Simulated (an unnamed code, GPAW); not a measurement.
# The basis that the transmission of CN in line between two Cr chains needs, part 2 of 3

Wanted: the zero-bias transmission of CN in line between two Cr chains on a ladder of levels, with run times.

GPAW 26.7.0 and the unnamed code; unnamed-code plane waves; Landauer transmission by layers, zero bias (the session's first sound run).

So far: The starting structure; Plane waves, PBE.

In doubt: warnings of the run leave room for a lower electronic state (step 2), so energies may not be the lowest and differences between runs may mislead.

## 2. Plane waves, PBE (continued)

The valence density, planar mean (density) oscillates, so the rows of the table below give means over windows of 2.41 Å about each position, cut where the curve ends. Its maxima inside the range that stand out by 2 % of the span (Å: e/Å³): 1.2: 0.190, 3.6: 0.188, 6.0: 0.190, 8.5: 0.187, 10.8: 0.189, 13.7: 0.0592, 15.5: 0.189, 17.8: 0.187, 20.3: 0.190, 22.6: 0.188, 25.1: 0.190. Its minima: 2.3: 0.0157, 4.8: 0.0151, 7.2: 0.0152, 9.6: 0.0148, 11.7: 0.0248, 14.6: 0.0230, 16.6: 0.0152, 19.1: 0.0152, 21.5: 0.0151, 23.9: 0.0158.

The valence density, planar mean by z; means over each step:

| z (Å) | density (e/Å³) | rho spin (e/Å³) |
| --- | --- | --- |
| 1.21 | 0.0718 | 0.0259 |
| 3.62 | 0.0717 | 0.0259 |
| 6.03 | 0.0717 | 0.0258 |
| 8.44 | 0.0720 | 0.0257 |
| 10.85 | 0.0735 | 0.0241 |
| 13.26 | 0.0451 | 0.00182 |
| 15.67 | 0.0718 | 0.0247 |
| 18.08 | 0.0720 | 0.0254 |
| 20.48 | 0.0717 | 0.0261 |
| 22.90 | 0.0718 | 0.0257 |
| 25.30 | 0.0823 | 0.0294 |

Site moment by atom:

| atom | site moment (μB) |
| --- | --- |
| Cr1 | 3.78 |
| Cr2 | 3.78 |
| Cr3 | 3.79 |
| Cr4 | 3.77 |
| Cr5 | 2.72 |
| C6 | 0.03 |
| N7 | 0.02 |
| Cr8 | 2.73 |
| Cr9 | 3.76 |
| Cr10 | 3.79 |
| Cr11 | 3.78 |
| Cr12 | 3.79 |

Spin density in the ca plane at fractional y = 0.500, with atoms of Cr and C and N within 0.2 Å of it.

Ten even steps from '0' (0.0 e/Å³) to '9' (4.8 e/Å³), each cell a mean:
```
00000000000000000000000000000000000000000000
00000000000000000000000000000000000000000000
00000000000000000000000000000000000000000000
00000000000000000000000000000000000000000000
00000000000000000000000000000000000000000000
00000000000000000000000000000000000000000000
00000000000000000000000000000000000000000000
00000000000000000000000000000000000000000000
00000000000000000000000000000000000000000000
10000000000001000000000000000000000000010000
42000143100024200013410000000001331000143100
94000288200159610016830000000001782000397200
73000266200037410014620000000001562000275100
21000011000012100001100000000000110000121000
00000000000000000000000000000000000000000000
00000000000000000000000000000000000000000000
00000000000000000000000000000000000000000000
00000000000000000000000000000000000000000000
00000000000000000000000000000000000000000000
00000000000000000000000000000000000000000000
00000000000000000000000000000000000000000000
00000000000000000000000000000000000000000000
00000000000000000000000000000000000000000000
00000000000000000000000000000000000000000000
```
Columns run along c (16.0 Å, from fractional 0.14 to 0.75 of the cell), rows up along a (9.0 Å). Atoms in or near the plane, at fractional coordinates: Cr at (0.23, 0.50), Cr at (0.32, 0.50), Cr at (0.41, 0.50), C at (0.48, 0.50), N at (0.52, 0.50), Cr at (0.59, 0.50), Cr at (0.68, 0.50).

Valence density in the ca plane at fractional y = 0.500, with atoms of Cr and C and N within 0.2 Å of it. It is the smooth field of the valence electrons, not physical close to the nuclei.

Ten steps, logarithmic in the rise over the least value, from '0' (0 e/Å³) to '9' (18 e/Å³), each cell a mean:
```
00000000000000000000000000000000000000000000
00000000000000000000000000000000000000000000
00000000000000000000000000000000000000000000
00000000000000000000000000000000000000000000
00000000000000000000000000000000000000000000
00000000000000000000000000000000000000000000
00000000000000000000000000000000000000000000
00000000000000000000000000000000000000000000
01111000111000011101111110001110001110001111
12332111343211234222222332123321123431112332
25775223687422578634444554357752247863225775
37997324899522699745556665479963258985237997
26896324798522689744555665469862248984236896
13564212465311356423333443246531125652123563
11221111121111122111111111112211111211111221
00000000000000000000000000000000000000000000
00000000000000000000000000000000000000000000
00000000000000000000000000000000000000000000
00000000000000000000000000000000000000000000
00000000000000000000000000000000000000000000
00000000000000000000000000000000000000000000
00000000000000000000000000000000000000000000
00000000000000000000000000000000000000000000
00000000000000000000000000000000000000000000
```
Columns run along c (16.0 Å, from fractional 0.20 to 0.80 of the cell), rows up along a (9.0 Å). Atoms in or near the plane, at fractional coordinates: Cr at (0.23, 0.50), Cr at (0.32, 0.50), Cr at (0.41, 0.50), C at (0.48, 0.50), N at (0.52, 0.50), Cr at (0.59, 0.50), Cr at (0.68, 0.50), Cr at (0.77, 0.50).

Electrostatic potential energy in the ca plane at fractional y = 0.500, with atoms of Cr and C and N within 0.2 Å of it. With pseudopotentials it is smooth inside the atoms' cores, unlike the true potential.

Ten even steps from '0' (-42 eV) to '9' (2 eV), each cell a mean:
```
99999999999999999999999999999999999999999999
99999999999999999999999999999999999999999999
99999999999999999999999999999999999999999999
99999999999999999999999999999999999999999999
99999999999999999999999999999999999999999999
99999999999999999999999999999999999999999999
99999999999999999999999999999999999999999999
99999999999999999999999999999999999999999999
98888999888999888899999999988889998889998888
86446888545788754688888888864468875457886446
72002685101477300265124215620027741015762002
51000573000276100042000001400005720003751000
61001574000376200153001003510016730003761001
75224786323688522477557657742257863236874224
88778898777899877899999999987789987778988778
99999999999999999999999999999999999999999999
99999999999999999999999999999999999999999999
99999999999999999999999999999999999999999999
99999999999999999999999999999999999999999999
99999999999999999999999999999999999999999999
99999999999999999999999999999999999999999999
99999999999999999999999999999999999999999999
99999999999999999999999999999999999999999999
99999999999999999999999999999999999999999999
```
Columns run along c (16.0 Å, from fractional 0.20 to 0.80 of the cell; values clipped at the 3rd and 97th percentile), rows up along a (9.0 Å). Atoms in or near the plane, at fractional coordinates: Cr at (0.23, 0.50), Cr at (0.32, 0.50), Cr at (0.41, 0.50), C at (0.48, 0.50), N at (0.52, 0.50), Cr at (0.59, 0.50), Cr at (0.68, 0.50), Cr at (0.77, 0.50).

T at the Fermi level is 0.983; the potential still steps by 52.1 meV from one lead period to the next, more than the program accepts for a lead, so the cell is too short for a firm reference, and the program's own error estimates apply.

## 3. Double-zeta polarised basis

The script solves lead and junction separately, takes H and S in the orbital basis, and joins semi-infinite leads through their self-energies; the dzp basis is the working standard.

This step: GPAW LCAO, PAW setups; Landauer transmission from Green's functions with principal layers (ASE), zero bias (GPAW 26.7.0).

Input file run.py:

```python
import json
import numpy as np
from ase import Atoms
from ase.transport.calculators import TransportCalculator
from gpaw import GPAW, FermiDirac
from gpaw.lcao.tools import get_lcao_hamiltonian
from scipy.linalg import eigh

# The junction with lead layers at both ends, along the third cell vector
device = Atoms(
    ['Cr', 'Cr', 'Cr', 'Cr', 'Cr', 'C', 'N', 'Cr', 'Cr', 'Cr', 'Cr', 'Cr'],
    positions=[
        [4.50000, 4.50000, 1.20000],
        [4.50000, 4.50000, 3.60000],
        [4.50000, 4.50000, 6.00000],
        [4.50000, 4.50000, 8.40000],
        [4.50000, 4.50000, 10.80000],
        [4.50000, 4.50000, 12.55990],
        [4.50000, 4.50000, 13.73990],
        [4.50000, 4.50000, 15.47570],
        [4.50000, 4.50000, 17.87570],
        [4.50000, 4.50000, 20.27570],
        [4.50000, 4.50000, 22.67570],
        [4.50000, 4.50000, 25.07570]],
    cell=[[9.0, 0.0, 0.0], [0.0, 9.0, 0.0], [0.0, 0.0, 26.2757]],
    pbc=True,
    magmoms=[4.0, 4.0, 4.0, 4.0, 4.0, 0.0, 0.0, 4.0, 4.0, 4.0, 4.0, 4.0])

# One principal layer of the lead: the first 3 atoms of the device
lead = Atoms(
    ['Cr', 'Cr', 'Cr'],
    positions=[
        [4.50000, 4.50000, 1.20000],
        [4.50000, 4.50000, 3.60000],
        [4.50000, 4.50000, 6.00000]],
    cell=[[9.0, 0.0, 0.0], [0.0, 9.0, 0.0], [0.0, 0.0, 7.2]],
    pbc=True,
    magmoms=[4.0, 4.0, 4.0])

settings = dict(mode='lcao', basis='dzp', xc='PBE', h=0.18,
                occupations=FermiDirac(0.1), maxiter=250,
                mixer=dict(beta=0.05, nmaxold=8, weight=100.0),
                convergence=dict(density=0.0001))
energies = np.arange(-2, 2 + 1e-9, 0.05)
eta = 0.0001
n1, n2 = 1, 1
# k and -k transmit alike, so half of the mesh across the current serves
mesh = [(i, j) for i in range(n1) for j in range(n2) if (i, j) <= (-i % n1, -j % n2)]
weights = np.array([1 if (i, j) == (-i % n1, -j % n2) else 2 for i, j in mesh]) / (n1 * n2)

# [... helper functions left out ...]
fermi_lead = ground_state(lead, (1, 1, 16), 'lead.txt')
fermi_device = ground_state(device, (1, 1, 3), 'device.txt')
# [... loop over the mesh left out, but for ...]
        # Shift the lead onto the potential of the device's first layer
        shift = ((H[:, 0, 0] - H0[:, 0, 0]) / S0[0, 0]).real.mean()
# [...]
kT = 8.617333e-5 * 300
bias = [0.1, 0.2, 0.5, 1.0, 1.5, 2.0]
# [... integrals and printing left out ...]
```

The run is started by

```console
> OMP_NUM_THREADS=1 OPENBLAS_NUM_THREADS=2 python run.py
```

Numbers of over 12 decimals in the logs are rounded to 6 here.

The log of the run:

```text
basis functions: device 176, principal layer 45
Fermi level: lead -1.7630 eV, device -1.9447 eV; lead shifted by 0.0025 eV
largest coupling past the next layer 4.63e-05 eV, largest misfit of the first layer 0.066 eV
  E-E_F (eV)   T up        T down      [channel counts left out]
    -2.000    1.9662e+00  5.2064e-03
    -1.950    1.9672e+00  5.8380e-03
    -1.900    1.9693e+00  6.4181e-03
    -1.850    1.9723e+00  6.9357e-03
    -1.800    1.9759e+00  7.3833e-03
    -1.750    1.9799e+00  7.7580e-03
    -1.700    1.9840e+00  8.0604e-03
    -1.650    1.9878e+00  8.2948e-03
    -1.600    1.9912e+00  8.4678e-03
    -1.550    1.9938e+00  8.5875e-03
    -1.500    1.9955e+00  8.6625e-03
    -1.450    1.9962e+00  8.7005e-03
    -1.400    1.9959e+00  8.7020e-03
    -1.350    1.9947e+00  8.8190e-03
    -1.300    1.9925e+00  8.7255e-03
    -1.250    1.9893e+00  8.6962e-03
[...]
1.650    5.6310e-02  1.8265e+00
     1.700    5.6307e-02  1.8428e+00
     1.750    5.6294e-02  1.8572e+00
     1.800    5.6269e-02  1.8703e+00
     1.850    5.6228e-02  1.8823e+00
     1.900    5.6168e-02  1.8937e+00
     1.950    5.6087e-02  1.9047e+00
     2.000    5.5983e-02  1.9154e+00
conductance at 300 K: 1.0199 G0 a cell; thermopower 1.168 uV/K
current from the zero-bias T(E) at 0.1 V: 7.8912 uA
current from the zero-bias T(E) at 0.2 V: 15.657 uA
current from the zero-bias T(E) at 0.5 V: 32.881 uA
current from the zero-bias T(E) at 1.0 V: 56.058 uA
current from the zero-bias T(E) at 1.5 V: 85.479 uA
current from the zero-bias T(E) at 2.0 V: 118.05 uA
```

This step gave:

```
conductance                                    : 1.020 G₀
largest coupling past the next principal layer : 4.63e-5 eV
largest misfit of the first principal layer    : 0.06591 eV
shift that aligns the lead                     : 0.002489 eV
basis functions of the junction                : 176
basis functions of a principal layer           : 45
transmission at the Fermi level, spin up       : 2.038
transmission at the Fermi level, spin down     : 0.005673
```

Each spin. Transmission, zone mean against energy, zero at the Fermi level:

| energy (eV) | T, spin up | T, spin down |
| --- | --- | --- |
| -2.000 | 1.97 | 0.00521 |
| -1.800 | 1.98 | 0.00738 |
| -1.600 | 1.99 | 0.00847 |
| -1.400 | 2.00 | 0.00870 |
| -1.200 | 1.98 | 0.00867 |
| -1.000 | 1.97 | 0.00860 |
| -0.800 | 1.97 | 0.00861 |
| -0.600 | 2.00 | 0.00859 |
| -0.400 | 2.05 | 0.00831 |
| -0.350 | 2.23 | 0.00816 |
| -0.200 | 2.04 | 0.00743 |
| 0.000 | 2.04 | 0.00567 |
| 0.200 | 0.0666 | 0.00304 |
| 0.400 | 0.0623 | 0.296 |
| 0.600 | 0.0595 | 0.951 |
| 0.800 | 0.0578 | 1.26 |
| 1.000 | 0.0568 | 1.44 |
| 1.200 | 0.0564 | 1.58 |
| 1.400 | 0.0563 | 1.71 |
| 1.600 | 0.0563 | 1.81 |
| 1.800 | 0.0563 | 1.87 |
| 2.000 | 0.0560 | 1.92 |

Not self-consistent under bias; the bias window is split evenly. The current through one cell, from the zero-bias transmission by bias:

| bias (V) | current through one cell, from the zero-bias transmission (μA) |
| --- | --- |
| 0.100 | 7.89 |
| 0.200 | 15.7 |
| 0.500 | 32.9 |
| 1.000 | 56.1 |
| 1.500 | 85.5 |
| 2.000 | 118 |

Table of transmission of the three most open eigenchannels by energy, zero at the Fermi level:

| energy (eV) | channel 1 up | channel 2 up | channel 3 up | channel 1 down | channel 2 down | channel 3 down |
| --- | --- | --- | --- | --- | --- | --- |
| -2.000 | 0.960 | 0.960 | 0.0456 | 0.00521 | 0 | 0 |
| -1.800 | 0.958 | 0.958 | 0.0594 | 0.00738 | 0 | 0 |
| -1.600 | 0.958 | 0.958 | 0.0735 | 0.00847 | 0 | 0 |
| -1.400 | 0.956 | 0.956 | 0.0817 | 0.00870 | 0 | 0 |
| -1.200 | 0.948 | 0.948 | 0.0860 | 0.00867 | 0 | 0 |
| -1.000 | 0.938 | 0.938 | 0.0898 | 0.00860 | 0 | 0 |
| -0.800 | 0.935 | 0.935 | 0.0952 | 0.00861 | 0 | 0 |
| -0.600 | 0.945 | 0.945 | 0.103 | 0.00859 | 0 | 0 |
| -0.400 | 0.961 | 0.961 | 0.120 | 0.00831 | 0 | 0 |
| -0.200 | 0.974 | 0.974 | 0.0891 | 0.00743 | 0 | 0 |
| 0.000 | 0.982 | 0.982 | 0.0737 | 0.00567 | 0 | 0 |
| 0.200 | 0.0666 | 6.3e-7 | 6.3e-7 | 0.00304 | 2.9e-11 | 2.9e-11 |
| 0.400 | 0.0623 | 1.5e-11 | 1.5e-11 | 0.148 | 0.148 | 1.5e-4 |
| 0.600 | 0.0595 | 0 | 0 | 0.467 | 0.467 | 0.00962 |
| 0.800 | 0.0578 | 0 | 0 | 0.617 | 0.617 | 0.0168 |
| 1.000 | 0.0568 | 0 | 0 | 0.694 | 0.694 | 0.0277 |
| 1.200 | 0.0564 | 0 | 0 | 0.756 | 0.756 | 0.0395 |
| 1.400 | 0.0563 | 0 | 0 | 0.815 | 0.815 | 0.0497 |
| 1.600 | 0.0563 | 0 | 0 | 0.860 | 0.860 | 0.0559 |
| 1.800 | 0.0563 | 0 | 0 | 0.891 | 0.891 | 0.0575 |
| 2.000 | 0.0560 | 0 | 0 | 0.915 | 0.915 | 0.0579 |

Site moment by atom:

| atom | site moment (μB) |
| --- | --- |
| Cr1 | 3.88 |
| Cr2 | 3.87 |
| Cr3 | 3.87 |
| Cr4 | 3.83 |
| Cr5 | 3.53 |
| C6 | 0.04 |
| N7 | 0.02 |
| Cr8 | 3.59 |
| Cr9 | 3.83 |
| Cr10 | 3.87 |
| Cr11 | 3.87 |
| Cr12 | 3.88 |

At the Fermi level T is 1.02 against 0.983 in plane waves. Couplings past the next layer reach 4.6e-5 eV, small enough to drop; the matrix elements of the cell's first layer differ from the bulk lead's by up to 0.066 eV. That layer keeps its own values in the calculation, and only beyond it is the lead taken as perfect. The Fermi levels of lead and junction count from different zeros of potential, one for each periodic cell; with both set to zero, the small remaining shift is what aligns them. By hand: G = 1.020 × 77.48 μS = 79.0 μS, a resistance of 12.7 kΩ; at 0.1 V a linear junction would pass 7.90 μA, and the integral over the bias window gives 7.89 μA.

## 4. Single-zeta polarised basis

The second zeta is dropped, the polarisation orbitals stay.

Edit run.py of step 3 so:

```diff
@@ -39,3 +39,3 @@
 
-settings = dict(mode='lcao', basis='dzp', xc='PBE', h=0.18,
+settings = dict(mode='lcao', basis='szp(dzp)', xc='PBE', h=0.18,
                 occupations=FermiDirac(0.1), maxiter=250,
```

The log of the run:

```text
basis functions: device 108, principal layer 27
Fermi level: lead -1.9574 eV, device -2.1901 eV; lead shifted by -0.0116 eV
largest coupling past the next layer 4.64e-05 eV, largest misfit of the first layer 0.067 eV
  E-E_F (eV)   T up        T down      [channel counts left out]
    -2.000    2.0100e+00  3.6149e-03
    -1.950    2.0070e+00  4.2995e-03
    -1.900    2.0040e+00  4.9542e-03
    -1.850    2.0014e+00  5.5599e-03
    -1.800    1.9993e+00  6.1029e-03
    -1.750    1.9980e+00  6.5757e-03
    -1.700    1.9975e+00  6.9764e-03
    -1.650    1.9974e+00  7.3075e-03
    -1.600    1.9975e+00  7.5750e-03
    -1.550    1.9976e+00  7.7867e-03
    -1.500    1.9974e+00  7.9514e-03
    -1.450    1.9966e+00  8.0778e-03
    -1.400    1.9951e+00  8.1731e-03
    -1.350    1.9926e+00  8.2227e-03
    -1.300    1.9888e+00  8.3307e-03
    -1.250    1.9838e+00  8.3761e-03
[...]
1.650    7.2618e-02  1.9276e+00
     1.700    7.2329e-02  1.9420e+00
     1.750    7.2031e-02  1.9547e+00
     1.800    7.1726e-02  1.9660e+00
     1.850    7.1412e-02  1.9759e+00
     1.900    7.1089e-02  1.9844e+00
     1.950    7.0757e-02  1.9915e+00
     2.000    7.0416e-02  1.9969e+00
conductance at 300 K: 1.0328 G0 a cell; thermopower 1.701 uV/K
current from the zero-bias T(E) at 0.1 V: 7.9808 uA
current from the zero-bias T(E) at 0.2 V: 15.749 uA
current from the zero-bias T(E) at 0.5 V: 32.69 uA
current from the zero-bias T(E) at 1.0 V: 54.324 uA
current from the zero-bias T(E) at 1.5 V: 81.556 uA
current from the zero-bias T(E) at 2.0 V: 112.67 uA
```

This step gave:

```
conductance                                    : 1.033 G₀
largest coupling past the next principal layer : 4.64e-5 eV
largest misfit of the first principal layer    : 0.06661 eV
shift that aligns the lead                     : -0.01165 eV
basis functions of the junction                : 108
basis functions of a principal layer           : 27
transmission at the Fermi level, spin up       : 2.066
transmission at the Fermi level, spin down     : 0.007637
```

Each spin. Transmission, zone mean against energy, zero at the Fermi level:

| energy (eV) | T, spin up | T, spin down |
| --- | --- | --- |
| -2.00 | 2.01 | 0.00361 |
| -1.85 | 2.00 | 0.00556 |
| -1.70 | 2.00 | 0.00698 |
| -1.60 | 2.00 | 0.00757 |
| -1.45 | 2.00 | 0.00808 |
| -1.30 | 1.99 | 0.00833 |
| -1.15 | 1.97 | 0.00847 |
| -1.05 | 1.95 | 0.00856 |
| -0.90 | 1.93 | 0.00872 |
| -0.75 | 1.93 | 0.00889 |
| -0.60 | 1.95 | 0.00902 |
| -0.50 | 1.98 | 0.00905 |
| -0.35 | 2.05 | 0.00896 |
| -0.30 | 2.09 | 0.00888 |
| -0.20 | 2.05 | 0.00862 |
| -0.05 | 2.06 | 0.00795 |
| 0.00 | 2.07 | 0.00764 |
| 0.05 | 2.07 | 0.00728 |
| 0.20 | 0.0801 | 0.00589 |
| 0.35 | 0.0784 | 0.00396 |
| 0.50 | 0.0774 | 0.429 |
| 0.60 | 0.0770 | 0.761 |
| 0.75 | 0.0764 | 1.03 |
| 0.90 | 0.0759 | 1.23 |
| 1.05 | 0.0754 | 1.43 |
| 1.15 | 0.0750 | 1.56 |
| 1.30 | 0.0744 | 1.73 |
| 1.45 | 0.0737 | 1.84 |
| 1.60 | 0.0729 | 1.91 |
| 1.70 | 0.0723 | 1.94 |
| 1.85 | 0.0714 | 1.98 |
| 2.00 | 0.0704 | 2.00 |

Not self-consistent under bias; the bias window is split evenly. Current through one cell, from the zero-bias transmission against bias:

| bias (V) | current through one cell, from the zero-bias transmission (μA) |
| --- | --- |
| 0.100 | 7.98 |
| 0.200 | 15.7 |
| 0.500 | 32.7 |
| 1.000 | 54.3 |
| 1.500 | 81.6 |
| 2.000 | 113 |

The transmission of the three most open eigenchannels by energy, zero at the Fermi level:

| energy (eV) | channel 1 up | channel 2 up | channel 3 up | channel 1 down | channel 2 down | channel 3 down |
| --- | --- | --- | --- | --- | --- | --- |
| -2.0000 | 0.981 | 0.981 | 0.0477 | 0.00361 | 0 | 0 |
| -1.7500 | 0.968 | 0.968 | 0.0613 | 0.00658 | 0 | 0 |
| -1.5000 | 0.960 | 0.960 | 0.0765 | 0.00795 | 0 | 0 |
| -1.2500 | 0.948 | 0.948 | 0.0868 | 0.00838 | 0 | 0 |
| -1.0000 | 0.926 | 0.926 | 0.0905 | 0.00861 | 0 | 0 |
| -0.7500 | 0.918 | 0.918 | 0.0905 | 0.00889 | 0 | 0 |
| -0.5000 | 0.941 | 0.941 | 0.0976 | 0.00905 | 0 | 0 |
| -0.2500 | 0.972 | 0.972 | 0.114 | 0.00877 | 0 | 0 |
| 0.0000 | 0.990 | 0.990 | 0.0849 | 0.00764 | 0 | 0 |
| 0.2500 | 0.0794 | 1.3e-9 | 1.3e-9 | 0.00532 | 1.6e-11 | 1.6e-11 |
| 0.5000 | 0.0774 | 0 | 0 | 0.214 | 0.214 | 0.00114 |
| 0.7500 | 0.0764 | 0 | 0 | 0.507 | 0.507 | 0.0132 |
| 1.0000 | 0.0756 | 0 | 0 | 0.661 | 0.661 | 0.0273 |
| 1.2500 | 0.0746 | 0 | 0 | 0.807 | 0.807 | 0.0483 |
| 1.5000 | 0.0734 | 0 | 0 | 0.892 | 0.892 | 0.0639 |
| 1.7500 | 0.0720 | 0 | 0 | 0.932 | 0.932 | 0.0696 |
| 2.0000 | 0.0704 | 0 | 0 | 0.953 | 0.953 | 0.0735 |

Site moment by atom:

| atom | site moment (μB) |
| --- | --- |
| Cr1 | 3.90 |
| Cr2 | 3.89 |
| Cr3 | 3.89 |
| Cr4 | 3.84 |
| Cr5 | 3.44 |
| C6 | 0.03 |
| N7 | 0.02 |
| Cr8 | 3.53 |
| Cr9 | 3.85 |
| Cr10 | 3.89 |
| Cr11 | 3.89 |
| Cr12 | 3.90 |

The conductance, 1.03 G₀, lies 1.3 % above that of the dzp run.

## 5. Minimal basis

One function for each valence shell of the setup, as for a first survey of a large system.

Edit run.py of step 4 so:

```diff
@@ -39,3 +39,3 @@
 
-settings = dict(mode='lcao', basis='szp(dzp)', xc='PBE', h=0.18,
+settings = dict(mode='lcao', basis='sz(dzp)', xc='PBE', h=0.18,
                 occupations=FermiDirac(0.1), maxiter=250,
```

The log of the run:

```text
basis functions: device 68, principal layer 18
Fermi level: lead -1.8834 eV, device -2.2223 eV; lead shifted by 0.0550 eV
largest coupling past the next layer 4.62e-05 eV, largest misfit of the first layer 0.100 eV
  E-E_F (eV)   T up        T down      [channel counts left out]
    -2.000    1.9778e+00  7.2870e-03
    -1.950    1.9858e+00  8.3927e-03
    -1.900    1.9921e+00  9.4479e-03
[...]
1.950    6.3470e-02  1.9774e+00
     2.000    6.3811e-02  1.9838e+00
conductance at 300 K: 1.0116 G0 a cell; thermopower 1.629 uV/K
current from the zero-bias T(E) at 0.1 V: 7.8404 uA
current from the zero-bias T(E) at 0.2 V: 15.64 uA
current from the zero-bias T(E) at 0.5 V: 34.067 uA
current from the zero-bias T(E) at 1.0 V: 56.828 uA
current from the zero-bias T(E) at 1.5 V: 85.943 uA
current from the zero-bias T(E) at 2.0 V: 119.59 uA
```

This step gave:

- conductance: 1.012 G₀
- largest coupling past the next principal layer: 4.62e-5 eV
- largest misfit of the first principal layer: 0.1002 eV
- shift that aligns the lead: 0.05503 eV
- basis functions of the junction: 68
- basis functions of a principal layer: 18
- transmission at the Fermi level, spin up: 2.009
- transmission at the Fermi level, spin down: 0.007416

The conductance, 1.01 G₀, lies 0.8 % below that of the dzp run.

[end of part 2 of 3]

[Logs are printed without paths, hosts, clocks, repeated set-up lines and the standing remarks that a program may print on its own settings, such as how far it seeks lower states.]

[Hosts, paths, dates, database ids (printed as entryN), source tags and the programs' standing remarks are cut or masked in the printed files.]
